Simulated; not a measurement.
# Simulated STM of Ta(110)-(rectangular two-atom cell)-O, hollow site, part 2 of 3

Wanted: filled- and empty-state images of Ta(110)-(rectangular two-atom cell)-O, hollow site.

Plane-wave DFT, LDA, built-in PAW (the session's first sound run).

So far, work function, upper face (eV): step 2 (relaxation) 4.90.

## Step 3: Band densities for the images

This step: plane-wave DFT, LDA, built-in PAW; Tersoff-Hamann images.

In the Tersoff-Hamann model the current follows the density of the states between the Fermi level and the bias, at the tip's place. That density is a faint tail, so the mesh is dense, empty bands are added and converged tightly, and narrow windows give the spectrum.

Input file input.yaml:

```yaml
crystal:
  lattice:
    - [4.6810468915, 0.0, 0.0]
    - [0.0, 3.31, 0.0]
    - [0.0, 0.0, 25.826932816]
  atoms:
    - { symbol: Ta, position: [0.0, 0.0, 0.3291137999] }
    - { symbol: Ta, position: [0.5, 0.5, 0.3291137999] }
    - { symbol: Ta, position: [0.0, 0.5, 0.4197371605] }
    - { symbol: Ta, position: [0.5, 0.0, 0.4197371605] }
    - { symbol: Ta, position: [-0.00730048, 0.0, 0.5061688349] }
    - { symbol: Ta, position: [0.4907536913, 0.5, 0.5067109719] }
    - { symbol: Ta, position: [-0.0451078344, 0.5, 0.5969669534] }
    - { symbol: Ta, position: [0.4600051726, 0.0, 0.5902135323] }
    - { symbol: O, position: [0.8043921425, 0.0, 0.636818038] }
kpoints:
  mp_grid: { grid: [14, 18, 1] }
hamiltonian:
  xc: lda
scf:
  occupations: { method: fermi_dirac, width: 0.05 }
  convergence: { dr2_threshold: 1.0e-09 }
  n_extra_bands: 20
efield:
  axis: 3
  dipole_correction: true
  ramp_position: 0.97
  ramp_width: 0.06
output:
  band_densities:
    - { e_range: [-0.2, 0] }
    - { e_range: [-0.7, 0] }
    - { e_range: [-1.5, 0] }
    - { e_range: [0, 0.2] }
    - { e_range: [0, 0.7] }
    - { e_range: [0, 1.5] }
    - { e_range: [-2.0, -1.8] }
    - { e_range: [-1.8, -1.6] }
    - { e_range: [-1.6, -1.4] }
    - { e_range: [-1.4, -1.2] }
    - { e_range: [-1.2, -1.0] }
    - { e_range: [-1.0, -0.8] }
    - { e_range: [-0.8, -0.6] }
    - { e_range: [-0.6, -0.4] }
    - { e_range: [-0.4, -0.2] }
    - { e_range: [0.2, 0.4] }
    - { e_range: [0.4, 0.6] }
    - { e_range: [0.6, 0.8] }
    - { e_range: [0.8, 1.0] }
    - { e_range: [1.0, 1.2] }
    - { e_range: [1.2, 1.4] }
    - { e_range: [1.4, 1.6] }
    - { e_range: [1.6, 1.8] }
    - { e_range: [1.8, 2.0] }
  band_residual_tolerance: 0.0001
  dos: { projected: true, e_range: [-5, 4] }
  write_potential: true
  write_density: true
  volumetric_format: npy
```

Started as:

```sh
$ dft run input.yaml --threads 4 --pin off --max-ram 6144MiB --backend cpu --events-out ev --progress --plain --runs-dir out
```

Numbers of over 12 decimals in the logs are rounded to 6 here.

What it wrote:

```text
[...]
Crystal: 9 atoms, lattice volume = 400.169 Å³
Basis set: ecut = 420 eV, 7883 PW (Γ)
Bands: 75, of which v1, the nominal top of the filled ones, is band 55 counted from 1 (54 counted from 0)
Symmetry: 2 space group operations
[...]
k-points: 80 of 252 (time reversal used)
[...]
SCF iter   1: F=—  HF=-78013.188571 eV  |F-HF|=—  |Δ(HF+E_count)|=         —  Δρ=8.29e-3  dr2=7.01e0  ethr=1.77e-3  p=0.042 e·Å  D=1.89e-2 V/Å  ΔV_dip=-0.49 eV  dr2_dipole=2.71e0  V_vac-E_F(+/−)=4.98/5.47 eV  ⟨swp⟩=8.0  Hψ=27939  notcnv=0  defer=515
[...]
SCF iter  10: F=-78013.040486 eV  HF=-78013.040486 eV  |F-HF|=1.89e-10  |Δ(HF+E_count)|=   4.39e-9  Δρ=2.87e-7  dr2=5.68e-10  ethr=1.00e-12  p=0.016 e·Å  D=7.44e-3 V/Å  ΔV_dip=-0.19 eV  dr2_dipole=2.43e-11  V_vac-E_F(+/−)=4.87/5.06 eV  ⟨swp⟩=19.3  Hψ=29582  notcnv=0
SCF 1 converged in 10 iterations: F = -78013.040486 eV  dr2 = 5.68e-10
[...]
SCF converged after 10 iterations
Free energy (F): -78013.040486 eV
[...]
Internal energy: -78012.965363 eV  (E = F + TS)
E sigma→0 (E₀):  -78013.002924 eV
Entropy (-TS):   -0.075124 eV (-8.347 meV/atom)
Fermi energy:    3.802743 eV
Dipole field:    D = 0.007433 V/Å  (p = 0.016438 e·Å, saw-weighted, corrected)
Work function:   Φ+ = 4.8718 eV   Φ− = 5.0638 eV
[...]
--- Band table (eV; the first three rows and the last of 80) ---
  k-point 0: bands = [... 51 lower, 3.4811, 4.0354, 4.2458, 4.4663, 4.5157, 4.7424, 4.8318, 5.1291, ... 16 higher]
  k-point 1: bands = [... 51 lower, 3.4634, 3.9625, 4.1440, 4.3589, 4.5038, 4.6114, 4.9110, 5.1655, ... 16 higher]
  k-point 2: bands = [... 51 lower, 3.4119, 3.7413, 3.8998, 4.2463, 4.2616, 4.5799, 4.9079, 5.1845, ... 16 higher]
  k-point 79: bands = [... 51 lower, 2.9532, 3.6776, 3.7782, 3.9268, 4.1351, 5.1028, 5.1785, 5.3044, ... 16 higher]
--- Band densities, each state counted as filled ---
  window                                       electrons  max residual (eV)  cut levels
  e_range: [-0.2, 0]                            1.888889             5.9e-6           0
  e_range: [-0.7, 0]                            8.349206             5.9e-6           0
  e_range: [-1.5, 0]                           18.285714             5.9e-6           0
  e_range: [0, 0.2]                             1.777778             4.5e-5           0
  e_range: [0, 0.7]                             5.492063             4.9e-5           0
  e_range: [0, 1.5]                             9.317460             5.0e-5           0
  e_range: [-2, -1.8]                           0.547619             3.3e-6           0
  e_range: [-1.8, -1.6]                         1.841270             3.5e-6           0
  e_range: [-1.6, -1.4]                         2.492063             3.5e-6           0
  e_range: [-1.4, -1.2]                         2.468254             3.5e-6           0
  e_range: [-1.2, -1]                           2.571429             3.5e-6           0
  e_range: [-1, -0.8]                           2.142857             3.5e-6           0
  e_range: [-0.8, -0.6]                         2.785714             3.5e-6           0
  e_range: [-0.6, -0.4]                         2.468254             3.5e-6           0
  e_range: [-0.4, -0.2]                         2.698413             3.5e-6           0
  e_range: [0.2, 0.4]                           1.650794             4.9e-5           0
  e_range: [0.4, 0.6]                           1.285714             4.8e-5           0
  e_range: [0.6, 0.8]                           1.214286             4.1e-5           0
  e_range: [0.8, 1]                             0.817460             3.5e-5           0
  e_range: [1, 1.2]                             1.119048             4.9e-5           0
  e_range: [1.2, 1.4]                           1.039683             5.0e-5           0
  e_range: [1.4, 1.6]                           1.126984             3.4e-5           0
  e_range: [1.6, 1.8]                           0.857143             3.5e-5           0
  e_range: [1.8, 2]                             1.436508             3.5e-5           0
```

Run time: 25 s. Hardware: 4 threads of AMD EPYC 9R45 (Zen 5), shared host; peak memory 2.7 GiB; 98 s of CPU time.

Reading the cycles: dr2 is the Hartree energy of the density residual (eV), the measure of convergence; HF is the Harris–Foulkes estimate of the energy, which meets the free energy F at convergence.

This step gave:

```yaml
energy_at_zero_smearing: -78013.0029 eV
work_function_upper_face: 4.872 eV
work_function_lower_face: 5.064 eV
dipole_along_the_normal: 0.01644 e·Å
decay_constant_at_minus_0p2_v: 1.265 Å⁻¹
decay_constant_at_minus_0p7_v: 1.303 Å⁻¹
decay_constant_at_minus_1p5_v: 1.308 Å⁻¹
decay_constant_at_plus_0p2_v: 1.215 Å⁻¹
decay_constant_at_plus_0p7_v: 1.167 Å⁻¹
decay_constant_at_plus_1p5_v: 1.084 Å⁻¹
step_between_the_vacuum_levels: -0.1920 eV
```

Tip height over the top atom over a1 and a2. Constant current at the density 9.016e-05 e/Å^3, sample bias +1.5 V.

Values in Å, 22 rows by 16 columns, each cell a mean:
```
2.88 3.00 3.08 3.14 3.17 3.17 3.15 3.09 3.01 2.90 2.77 2.62 2.53 2.54 2.62 2.75
2.89 3.00 3.09 3.14 3.17 3.17 3.15 3.10 3.02 2.90 2.77 2.63 2.54 2.55 2.64 2.76
2.91 3.01 3.09 3.15 3.18 3.18 3.15 3.10 3.02 2.91 2.77 2.63 2.55 2.56 2.65 2.78
2.92 3.03 3.10 3.16 3.18 3.18 3.16 3.10 3.02 2.91 2.78 2.64 2.56 2.58 2.67 2.80
2.94 3.04 3.12 3.16 3.19 3.19 3.16 3.11 3.03 2.92 2.79 2.65 2.57 2.60 2.70 2.82
2.96 3.05 3.13 3.17 3.19 3.19 3.16 3.11 3.03 2.92 2.79 2.66 2.59 2.62 2.72 2.84
2.97 3.07 3.14 3.18 3.20 3.20 3.17 3.11 3.03 2.93 2.80 2.67 2.60 2.63 2.74 2.86
2.99 3.08 3.14 3.19 3.21 3.20 3.17 3.12 3.04 2.93 2.81 2.68 2.62 2.65 2.76 2.88
3.00 3.08 3.15 3.19 3.21 3.21 3.18 3.12 3.04 2.93 2.81 2.69 2.63 2.67 2.77 2.89
3.00 3.09 3.15 3.20 3.21 3.21 3.18 3.12 3.04 2.94 2.81 2.69 2.63 2.67 2.78 2.90
3.00 3.09 3.16 3.20 3.21 3.21 3.18 3.12 3.04 2.94 2.81 2.70 2.64 2.68 2.78 2.90
3.00 3.09 3.15 3.20 3.21 3.21 3.18 3.12 3.04 2.94 2.81 2.69 2.63 2.67 2.78 2.90
3.00 3.09 3.15 3.19 3.21 3.21 3.18 3.12 3.04 2.93 2.81 2.69 2.63 2.67 2.77 2.89
2.99 3.08 3.14 3.19 3.21 3.20 3.17 3.12 3.04 2.93 2.81 2.68 2.62 2.65 2.76 2.88
2.98 3.07 3.14 3.18 3.20 3.20 3.17 3.12 3.03 2.93 2.80 2.67 2.60 2.64 2.74 2.86
2.96 3.05 3.13 3.17 3.20 3.19 3.16 3.11 3.03 2.92 2.79 2.66 2.59 2.62 2.72 2.84
2.94 3.04 3.12 3.17 3.19 3.19 3.16 3.11 3.03 2.92 2.79 2.65 2.57 2.60 2.70 2.82
2.92 3.03 3.11 3.16 3.18 3.18 3.16 3.10 3.02 2.91 2.78 2.64 2.56 2.58 2.68 2.80
2.91 3.01 3.10 3.15 3.18 3.18 3.15 3.10 3.02 2.91 2.77 2.63 2.55 2.56 2.65 2.78
2.89 3.00 3.09 3.14 3.17 3.17 3.15 3.10 3.02 2.90 2.77 2.63 2.54 2.55 2.64 2.76
2.88 3.00 3.08 3.14 3.17 3.17 3.15 3.09 3.01 2.90 2.77 2.62 2.53 2.54 2.62 2.75
2.88 2.99 3.08 3.14 3.17 3.17 3.15 3.09 3.01 2.90 2.76 2.62 2.53 2.54 2.62 2.75
```
Columns: a1 from 0 to 0.938; rows upwards: a2 from 0 to 0.958.

Tip height over the top atom over a1 and a2. Constant current at the density 3.456e-06 e/Å^3, sample bias +1.5 V.

Ten even steps from '0' (4.31 Å) to '9' (4.62 Å):
```
4678998764200012
4678998764200013
4689998764210013
5689998764210013
5689998764210013
5789999764210013
5789999864210013
5789999864310023
5789999864310123
5789999864310124
5789999865310124
5789999865310124
5789999865310124
5789999864310124
5789999864310123
5789999864310023
5789999864210013
5789999764210013
5689998764210013
5689998764210013
4689998764210013
4678998764200013
4678998764200012
4678998764200012
```
Columns: a1 from 0 to 0.938; rows upwards: a2 from 0 to 0.958.

Tip height over the top atom over a1 and a2. Constant current at the density 1.255e-07 e/Å^3, sample bias -0.2 V.

Values in Å, 22 rows by 16 columns, each cell a mean:
```
4.49 4.54 4.59 4.61 4.62 4.62 4.59 4.55 4.49 4.42 4.35 4.30 4.28 4.30 4.35 4.42
4.49 4.54 4.59 4.62 4.63 4.62 4.59 4.55 4.49 4.42 4.35 4.30 4.28 4.30 4.35 4.42
4.49 4.55 4.59 4.62 4.63 4.62 4.59 4.55 4.49 4.42 4.35 4.29 4.28 4.30 4.35 4.42
4.49 4.55 4.59 4.62 4.63 4.62 4.60 4.55 4.49 4.42 4.35 4.29 4.27 4.30 4.36 4.42
4.50 4.55 4.60 4.63 4.64 4.63 4.60 4.56 4.50 4.42 4.35 4.29 4.27 4.30 4.36 4.43
4.50 4.56 4.60 4.63 4.64 4.63 4.61 4.56 4.50 4.43 4.35 4.29 4.27 4.30 4.36 4.43
4.50 4.56 4.61 4.63 4.64 4.64 4.61 4.56 4.50 4.43 4.35 4.29 4.27 4.30 4.36 4.43
4.51 4.57 4.61 4.64 4.65 4.64 4.61 4.57 4.51 4.43 4.35 4.29 4.27 4.30 4.36 4.43
4.51 4.57 4.61 4.64 4.65 4.64 4.61 4.57 4.51 4.43 4.35 4.29 4.27 4.30 4.36 4.44
4.51 4.57 4.61 4.64 4.65 4.64 4.62 4.57 4.51 4.43 4.35 4.29 4.27 4.29 4.36 4.44
4.51 4.57 4.61 4.64 4.65 4.64 4.62 4.57 4.51 4.43 4.35 4.29 4.27 4.29 4.36 4.44
4.51 4.57 4.61 4.64 4.65 4.64 4.62 4.57 4.51 4.43 4.35 4.29 4.27 4.29 4.36 4.44
4.51 4.57 4.61 4.64 4.65 4.64 4.61 4.57 4.51 4.43 4.35 4.29 4.27 4.30 4.36 4.44
4.51 4.57 4.61 4.64 4.65 4.64 4.61 4.57 4.51 4.43 4.35 4.29 4.27 4.30 4.36 4.43
4.50 4.56 4.61 4.63 4.64 4.64 4.61 4.56 4.50 4.43 4.35 4.29 4.27 4.30 4.36 4.43
4.50 4.56 4.60 4.63 4.64 4.63 4.61 4.56 4.50 4.43 4.35 4.29 4.27 4.30 4.36 4.43
4.50 4.55 4.60 4.63 4.64 4.63 4.60 4.56 4.50 4.43 4.35 4.29 4.27 4.30 4.36 4.43
4.49 4.55 4.59 4.62 4.63 4.62 4.60 4.55 4.49 4.42 4.35 4.29 4.27 4.30 4.35 4.42
4.49 4.55 4.59 4.62 4.63 4.62 4.60 4.55 4.49 4.42 4.35 4.29 4.28 4.30 4.35 4.42
4.49 4.54 4.59 4.62 4.63 4.62 4.59 4.55 4.49 4.42 4.35 4.30 4.28 4.30 4.35 4.42
4.49 4.54 4.59 4.61 4.62 4.62 4.59 4.55 4.49 4.42 4.35 4.30 4.28 4.30 4.35 4.42
4.48 4.54 4.58 4.61 4.62 4.62 4.59 4.55 4.49 4.42 4.35 4.30 4.28 4.30 4.35 4.42
```
Columns: a1 from 0 to 0.938; rows upwards: a2 from 0 to 0.958.

Tip height over the top atom over a1 and a2. Constant current at the density 2.728e-05 e/Å^3, sample bias -1.5 V.

Values in Å, 22 rows by 16 columns, each cell a mean:
```
3.00 3.01 3.02 3.03 3.04 3.03 3.01 2.99 2.96 2.95 2.96 2.97 2.99 3.00 3.00 3.00
3.00 3.01 3.03 3.04 3.04 3.04 3.02 2.99 2.96 2.95 2.95 2.96 2.98 2.99 3.00 3.00
3.00 3.02 3.03 3.05 3.05 3.04 3.02 2.99 2.96 2.94 2.94 2.95 2.97 2.98 2.99 3.00
3.01 3.03 3.04 3.06 3.06 3.05 3.03 3.00 2.96 2.94 2.93 2.94 2.95 2.97 2.98 2.99
3.01 3.04 3.06 3.07 3.07 3.06 3.04 3.00 2.96 2.93 2.91 2.92 2.93 2.95 2.97 2.99
3.02 3.04 3.07 3.08 3.09 3.07 3.05 3.01 2.96 2.92 2.89 2.89 2.91 2.93 2.96 2.99
3.02 3.05 3.08 3.09 3.10 3.08 3.06 3.01 2.96 2.91 2.88 2.87 2.89 2.92 2.95 2.99
3.03 3.06 3.09 3.10 3.11 3.09 3.06 3.02 2.96 2.91 2.86 2.85 2.87 2.90 2.94 2.99
3.03 3.07 3.09 3.11 3.11 3.10 3.07 3.02 2.96 2.90 2.85 2.83 2.85 2.89 2.94 2.98
3.03 3.07 3.10 3.11 3.12 3.10 3.07 3.02 2.96 2.90 2.84 2.82 2.84 2.88 2.93 2.98
3.03 3.07 3.10 3.12 3.12 3.10 3.07 3.02 2.96 2.90 2.84 2.82 2.83 2.88 2.93 2.98
3.03 3.07 3.10 3.11 3.12 3.10 3.07 3.02 2.96 2.90 2.84 2.82 2.83 2.88 2.93 2.98
3.03 3.07 3.09 3.11 3.11 3.10 3.07 3.02 2.96 2.90 2.85 2.83 2.85 2.89 2.94 2.98
3.03 3.06 3.09 3.10 3.11 3.09 3.06 3.02 2.96 2.91 2.86 2.85 2.86 2.90 2.94 2.99
3.02 3.05 3.08 3.09 3.10 3.08 3.06 3.01 2.96 2.91 2.88 2.87 2.89 2.92 2.95 2.99
3.02 3.05 3.07 3.08 3.09 3.07 3.05 3.01 2.96 2.92 2.89 2.89 2.91 2.93 2.96 2.99
3.01 3.04 3.06 3.07 3.07 3.06 3.04 3.00 2.96 2.93 2.91 2.91 2.93 2.95 2.97 2.99
3.01 3.03 3.05 3.06 3.06 3.05 3.03 3.00 2.96 2.94 2.93 2.93 2.95 2.97 2.98 2.99
3.00 3.02 3.03 3.05 3.05 3.04 3.02 2.99 2.96 2.94 2.94 2.95 2.97 2.98 2.99 3.00
3.00 3.01 3.03 3.04 3.04 3.04 3.02 2.99 2.96 2.95 2.95 2.96 2.98 2.99 3.00 3.00
3.00 3.01 3.02 3.03 3.04 3.03 3.01 2.99 2.96 2.95 2.96 2.97 2.99 3.00 3.00 3.00
3.00 3.00 3.02 3.03 3.04 3.03 3.01 2.99 2.96 2.95 2.96 2.97 2.99 3.00 3.00 3.00
```
Columns: a1 from 0 to 0.938; rows upwards: a2 from 0 to 0.958.

Density over a1 and a2. Constant height 4.5 Å over the top atom, sample bias +0.2 V.

Values in units of 1e-7 e/Å³, 22 rows by 16 columns, each cell a mean:
```
1.9 2.2 2.5 2.7 2.8 2.8 2.7 2.5 2.2 1.9 1.6 1.4 1.3 1.3 1.5 1.7
1.9 2.2 2.5 2.7 2.8 2.8 2.7 2.5 2.2 1.9 1.6 1.4 1.3 1.3 1.5 1.7
2.0 2.3 2.5 2.8 2.9 2.9 2.7 2.5 2.2 1.9 1.6 1.4 1.3 1.4 1.5 1.7
2.0 2.3 2.6 2.8 2.9 2.9 2.8 2.5 2.2 1.9 1.6 1.4 1.3 1.4 1.5 1.7
2.0 2.3 2.6 2.8 2.9 2.9 2.8 2.5 2.2 1.9 1.6 1.4 1.4 1.4 1.5 1.7
2.0 2.4 2.7 2.9 3.0 3.0 2.8 2.6 2.3 1.9 1.7 1.5 1.4 1.4 1.5 1.8
2.1 2.4 2.7 2.9 3.0 3.0 2.8 2.6 2.3 2.0 1.7 1.5 1.4 1.4 1.5 1.8
2.1 2.4 2.7 2.9 3.1 3.0 2.9 2.6 2.3 2.0 1.7 1.5 1.4 1.4 1.6 1.8
2.1 2.5 2.8 3.0 3.1 3.1 2.9 2.6 2.3 2.0 1.7 1.5 1.4 1.4 1.6 1.8
2.1 2.5 2.8 3.0 3.1 3.1 2.9 2.6 2.3 2.0 1.7 1.5 1.4 1.4 1.6 1.8
2.1 2.5 2.8 3.0 3.1 3.1 2.9 2.7 2.3 2.0 1.7 1.5 1.4 1.4 1.6 1.8
2.1 2.5 2.8 3.0 3.1 3.1 2.9 2.6 2.3 2.0 1.7 1.5 1.4 1.4 1.6 1.8
2.1 2.5 2.8 3.0 3.1 3.1 2.9 2.6 2.3 2.0 1.7 1.5 1.4 1.4 1.6 1.8
2.1 2.4 2.7 2.9 3.1 3.0 2.9 2.6 2.3 2.0 1.7 1.5 1.4 1.4 1.6 1.8
2.1 2.4 2.7 2.9 3.0 3.0 2.8 2.6 2.3 2.0 1.7 1.5 1.4 1.4 1.5 1.8
2.0 2.4 2.7 2.9 3.0 3.0 2.8 2.6 2.3 1.9 1.7 1.5 1.4 1.4 1.5 1.8
2.0 2.3 2.6 2.8 2.9 2.9 2.8 2.5 2.2 1.9 1.6 1.4 1.4 1.4 1.5 1.7
2.0 2.3 2.6 2.8 2.9 2.9 2.8 2.5 2.2 1.9 1.6 1.4 1.3 1.4 1.5 1.7
2.0 2.3 2.5 2.8 2.9 2.9 2.7 2.5 2.2 1.9 1.6 1.4 1.3 1.4 1.5 1.7
1.9 2.2 2.5 2.7 2.8 2.8 2.7 2.5 2.2 1.9 1.6 1.4 1.3 1.3 1.5 1.7
1.9 2.2 2.5 2.7 2.8 2.8 2.7 2.5 2.2 1.9 1.6 1.4 1.3 1.3 1.5 1.7
1.9 2.2 2.5 2.7 2.8 2.8 2.7 2.5 2.2 1.9 1.6 1.4 1.3 1.3 1.5 1.7
```
Columns: a1 from 0 to 0.938; rows upwards: a2 from 0 to 0.958.

Table of local density of states 4 A over the top atom by energy, zero at the Fermi level; values in e/(Å³ eV):

| energy (eV) | mean over the cell | over O (atom 9) | over Ta (atom 7) |
| --- | --- | --- | --- |
| -1.90 | 6.0e-8 | 6.0e-8 | 2.9e-8 |
| -1.70 | 1.8e-7 | 2.0e-7 | 1.5e-7 |
| -1.50 | 2.7e-7 | 2.2e-7 | 2.9e-7 |
| -1.30 | 8.3e-7 | 7.9e-7 | 8.5e-7 |
| -1.10 | 2.2e-6 | 2.1e-6 | 2.2e-6 |
| -0.90 | 1.4e-6 | 1.4e-6 | 1.4e-6 |
| -0.70 | 9.8e-7 | 1.2e-6 | 1.2e-6 |
| -0.50 | 9.5e-7 | 8.5e-7 | 1.1e-6 |
| -0.30 | 1.1e-6 | 8.9e-7 | 1.3e-6 |
| -0.10 | 2.2e-6 | 1.4e-6 | 2.3e-6 |
| 0.10 | 3.6e-6 | 2.1e-6 | 3.6e-6 |
| 0.30 | 3.3e-6 | 2.0e-6 | 3.4e-6 |
| 0.50 | 4.9e-6 | 2.8e-6 | 4.9e-6 |
| 0.70 | 5.5e-6 | 3.3e-6 | 6.0e-6 |
| 0.90 | 4.2e-6 | 2.5e-6 | 4.0e-6 |
| 1.10 | 7.0e-6 | 4.2e-6 | 6.7e-6 |
| 1.30 | 2.0e-5 | 1.4e-5 | 1.9e-5 |
| 1.50 | 6.6e-6 | 4.2e-6 | 7.5e-6 |
| 1.70 | 7.3e-6 | 4.9e-6 | 7.6e-6 |
| 1.90 | 1.1e-5 | 8.0e-6 | 1.2e-5 |

States from 0 to 1.5 eV. Planar mean of the window's density against height over the top atom:

| height over the top atom (Å) | planar mean of the window's density (e/Å³) |
| --- | --- |
| 1.50 | 0.00238 |
| 1.75 | 0.00138 |
| 2.00 | 8.0e-4 |
| 2.25 | 4.6e-4 |
| 2.50 | 2.7e-4 |
| 2.75 | 1.6e-4 |
| 3.00 | 9.0e-5 |
| 3.25 | 5.2e-5 |
| 3.50 | 3.0e-5 |
| 3.75 | 1.8e-5 |
| 4.00 | 1.0e-5 |
| 4.25 | 5.9e-6 |
| 4.50 | 3.5e-6 |
| 4.75 | 2.0e-6 |
| 5.00 | 1.2e-6 |
| 5.25 | 6.9e-7 |
| 5.50 | 4.1e-7 |
| 5.75 | 2.4e-7 |
| 6.00 | 1.4e-7 |
| 6.25 | 8.5e-8 |
| 6.50 | 5.1e-8 |
| 6.75 | 3.0e-8 |
| 7.00 | 1.8e-8 |
| 7.25 | 1.1e-8 |

Projected DOS per atom over height of the atomic layer and energy from the Fermi level. Layers: Ta2 Ta2 Ta2 Ta2 O from below.

Values in states/eV, 22 rows by 5 columns, each cell a mean:
```
1.49 1.20 1.07 0.99 0.12
1.34 1.21 1.03 1.29 0.18
1.13 1.02 1.00 1.38 0.16
1.03 0.79 0.74 1.08 0.14
1.00 0.60 0.54 0.84 0.11
0.98 0.47 0.41 0.72 0.12
0.74 0.42 0.38 0.66 0.10
0.75 0.44 0.41 0.61 0.11
1.11 0.59 0.65 0.87 0.13
1.29 0.89 0.86 1.08 0.20
2.16 1.25 1.08 1.33 0.22
1.91 1.27 1.24 1.47 0.29
1.63 1.52 1.45 1.40 0.25
1.32 1.73 1.81 0.96 0.11
0.52 0.38 0.59 0.39 0.12
0.57 0.64 0.75 0.63 0.18
0.86 0.92 0.96 0.64 0.18
0.88 1.08 1.00 0.47 0.12
0.47 0.78 0.70 0.40 0.11
0.51 0.84 0.79 0.37 0.14
0.30 0.41 0.37 0.22 0.12
0.21 0.23 0.25 0.21 1.21
```
Columns: height of the atomic layer (Å) from 8.5 to 16.4 (not evenly spaced); rows upwards: energy from the Fermi level (eV) from -4.97 to 3.92.

Band density in the ca plane at fractional y = 0.000, with atoms of Ta and O within 0.2 Å of it.

Ten steps, logarithmic in the rise over the least value, from '0' (0.00 × 1e-2 Å⁻³) to '9' (4.78 × 1e-2 Å⁻³), each cell a mean:
```
88887665666667788765544565310000000000000000
77876555666656876555327998520000000000000000
77765555666656765445436998520000000000000000
77665546776666666556754775310000000000000000
66655667876676666668986653210000000000000000
66556688778876667788988753210000000000000000
66556678877776667898789854210000000000000000
66655556875666666776887653210000000000000000
67765445666666666656887653210000000000000000
67875555666666775556887643210000000000000000
77887655566666875456776532110000000000000000
88788765566777788666665322110000000000000000
```
Columns run along c (16.0 Å, from fractional 0.31 to 0.93 of the cell), rows up along a (4.7 Å). Atoms in or near the plane, at fractional coordinates: Ta at (0.33, 0.00), Ta at (0.42, 0.50), Ta at (0.51, 0.99), Ta at (0.59, 0.46), O at (0.64, 0.80).

[end of part 2 of 3]

[Logs are printed without paths, hosts, clocks, repeated set-up lines and the standing remarks that a program may print on its own settings, such as how far it seeks lower states.]

[Hosts, paths, dates, database ids (printed as entryN), source tags and the programs' standing remarks are cut or masked in the printed files.]
